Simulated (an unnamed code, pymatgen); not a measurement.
# What does Cd3Cu look like in a diffractometer?

```cif
data_sample
_cell_length_a 4.27331
_cell_length_b 4.27331
_cell_length_c 8.40883
_cell_angle_alpha 90.0000
_cell_angle_beta 90.0000
_cell_angle_gamma 90.0000
_space_group_name_H-M_alt 'I4/mmm'
_space_group_IT_number 139
loop_
_space_group_symop_operation_xyz
  'x,y,z'
  '-x,-y,-z'
  '-y,x,z'
  'y,-x,-z'
  '-x,-y,z'
  'x,y,-z'
  'y,-x,z'
  '-y,x,-z'
  'x,-y,-z'
  '-x,y,z'
  '-y,-x,-z'
  'y,x,z'
  '-x,y,-z'
  'x,-y,z'
  'y,x,-z'
  '-y,-x,z'
  'x+1/2,y+1/2,z+1/2'
  '-x+1/2,-y+1/2,-z+1/2'
  '-y+1/2,x+1/2,z+1/2'
  'y+1/2,-x+1/2,-z+1/2'
  '-x+1/2,-y+1/2,z+1/2'
  'x+1/2,y+1/2,-z+1/2'
  'y+1/2,-x+1/2,z+1/2'
  '-y+1/2,x+1/2,-z+1/2'
  'x+1/2,-y+1/2,-z+1/2'
  '-x+1/2,y+1/2,z+1/2'
  '-y+1/2,-x+1/2,-z+1/2'
  'y+1/2,x+1/2,z+1/2'
  '-x+1/2,y+1/2,-z+1/2'
  'x+1/2,-y+1/2,z+1/2'
  'y+1/2,x+1/2,-z+1/2'
  '-y+1/2,-x+1/2,z+1/2'
loop_
_atom_site_label
_atom_site_type_symbol
_atom_site_fract_x
_atom_site_fract_y
_atom_site_fract_z
_atom_site_occupancy
  Cd1 Cd 0.500000 0.500000 0.000000 1
  Cd2 Cd 0.500000 0.000000 0.250000 1
  Cu1 Cu 0.000000 0.000000 0.000000 1
```

A made-up structure: cell and coordinates come from a PBE relaxation of a made-up starting structure.

Predict the lines for Cu Kα1 X-rays, λ = 1.54056 Å, 5° to 75° (lines of intensity 0.1 or more), with isotropic B of 0.22 Å² (Cd) and 0.32 Å² (Cu).

```
2θ (°)   d (Å)      I  hkl
21.113  4.2044    1.3  002
23.331  3.8096    4.0  101
29.537  3.0217    1.1  110
36.592  2.4537  100.0  112
38.374  2.3438    1.1  103
42.263  2.1367   32.8  200
42.989  2.1022   15.6  004
47.706  1.9048    0.6  202
48.829  1.8636    1.1  211
53.022  1.7257    0.4  114
58.396  1.5790    0.6  213
58.972  1.5649    0.3  105
61.306  1.5108   10.0  220
61.865  1.4985   19.5  204
65.606  1.4218    0.2  222
66.524  1.4044    0.2  301
69.502  1.3513    0.2  310
73.558  1.2865   22.5  312
74.582  1.2714   10.8  116
74.686  1.2699    0.1  303
```

The strongest lines are 112 at 36.59°, 200 at 42.26° and 312 at 73.56°. Calculated with pymatgen: kinematic powder X-ray diffraction, neutral independent atoms without anomalous dispersion, Lorentz-polarisation factor of an unpolarised beam without monochromator.

Intensity goes as |F|² × multiplicity × Lorentz-polarisation factor, with F = Σ f exp(−B s²) × Σ exp 2πi(hx + ky + lz) over the elements, s = sin θ/λ (f in electrons):

| hkl | s (Å⁻¹) | Cd: f·T × phase sum | Cu: f·T × phase sum | abs F | m | LP | I |
| --- | --- | --- | --- | --- | --- | --- | --- |
| 112 | 0.204 | 38.38 × (6.00) | 23.10 × (2.00) | 276.5 | 8 | 17.6 | 100.0 |
| 114 | 0.290 | 33.13 × (-2.00) | 19.66 × (2.00) | 26.9 | 8 | 7.6 | 0.4 |
| 211 | 0.268 | 34.40 × (-2.00) | 20.51 × (2.00) | 27.8 | 16 | 9.2 | 1.1 |

For 112, |F| is 100 % of what all atoms in phase would give; for 114 it is 11 %.

Give the powder pattern for Mo Kα (mean) X-rays, λ = 0.71073 Å, 2θ from 0° to 35° (lines of intensity 0.1 or more; no thermal factor).

```
2θ (°)   d (Å)      I  hkl
 9.697  4.2044    1.1  002
10.705  3.8096    3.6  101
13.508  3.0217    1.0  110
16.655  2.4537  100.0  112
17.442  2.3438    1.1  103
19.148  2.1367   34.1  200
19.464  2.1022   16.3  004
21.505  1.9048    0.6  202
21.986  1.8636    1.1  211
23.768  1.7257    0.5  114
26.013  1.5790    0.7  213
26.250  1.5649    0.3  105
27.208  1.5108   11.9  220
27.436  1.4985   23.2  204
28.947  1.4218    0.3  222
29.314  1.4044    0.2  301
30.493  1.3513    0.2  310
32.070  1.2865   28.0  312
32.462  1.2714   13.5  116
32.502  1.2699    0.2  303
32.696  1.2625    0.4  215
33.674  1.2269   11.9  224
```

The strongest lines are 112 at 16.66°, 200 at 19.15° and 312 at 32.07°. These are simulated lines (pymatgen; kinematic powder X-ray diffraction, neutral independent atoms without anomalous dispersion, Lorentz-polarisation factor of an unpolarised beam without monochromator).

Intensity goes as |F|² × multiplicity × Lorentz-polarisation factor, with F = Σ f exp(−B s²) × Σ exp 2πi(hx + ky + lz) over the elements, s = sin θ/λ (f in electrons):

| hkl | s (Å⁻¹) | Cd: f·T × phase sum | Cu: f·T × phase sum | abs F | m | LP | I |
| --- | --- | --- | --- | --- | --- | --- | --- |
| 112 | 0.204 | 38.73 × (6.00) | 23.41 × (2.00) | 279.2 | 8 | 92.4 | 100.0 |
| 220 | 0.331 | 31.60 × (6.00) | 18.75 × (2.00) | 227.1 | 4 | 33.3 | 11.9 |
| 105 | 0.320 | 32.18 × (-2.00) | 19.14 × (2.00) | 26.1 | 8 | 35.9 | 0.3 |

For 112, |F| is 100 % of what all atoms in phase would give; for 105 it is 11 %.

Wall times of the underlying runs (Cd3Cu), all on 4 threads of Arm Neoverse V2, shared host:

| program | run | level | atoms | k-mesh | cutoff | runs | wall time |
| --- | --- | --- | --- | --- | --- | --- | --- |
| pymatgen | X-ray powder pattern | – | – | – | – | 2 | 1.2 s each |
| unnamed code | cell relaxation | PBE, spin-polarised | 4 | 9×9×9 | 420 eV | 1 | 50 s |

[Logs are printed without paths, hosts, clocks, repeated set-up lines and the standing remarks that a program may print on its own settings, such as how far it seeks lower states.]

[A formula made up here can match a known compound.]
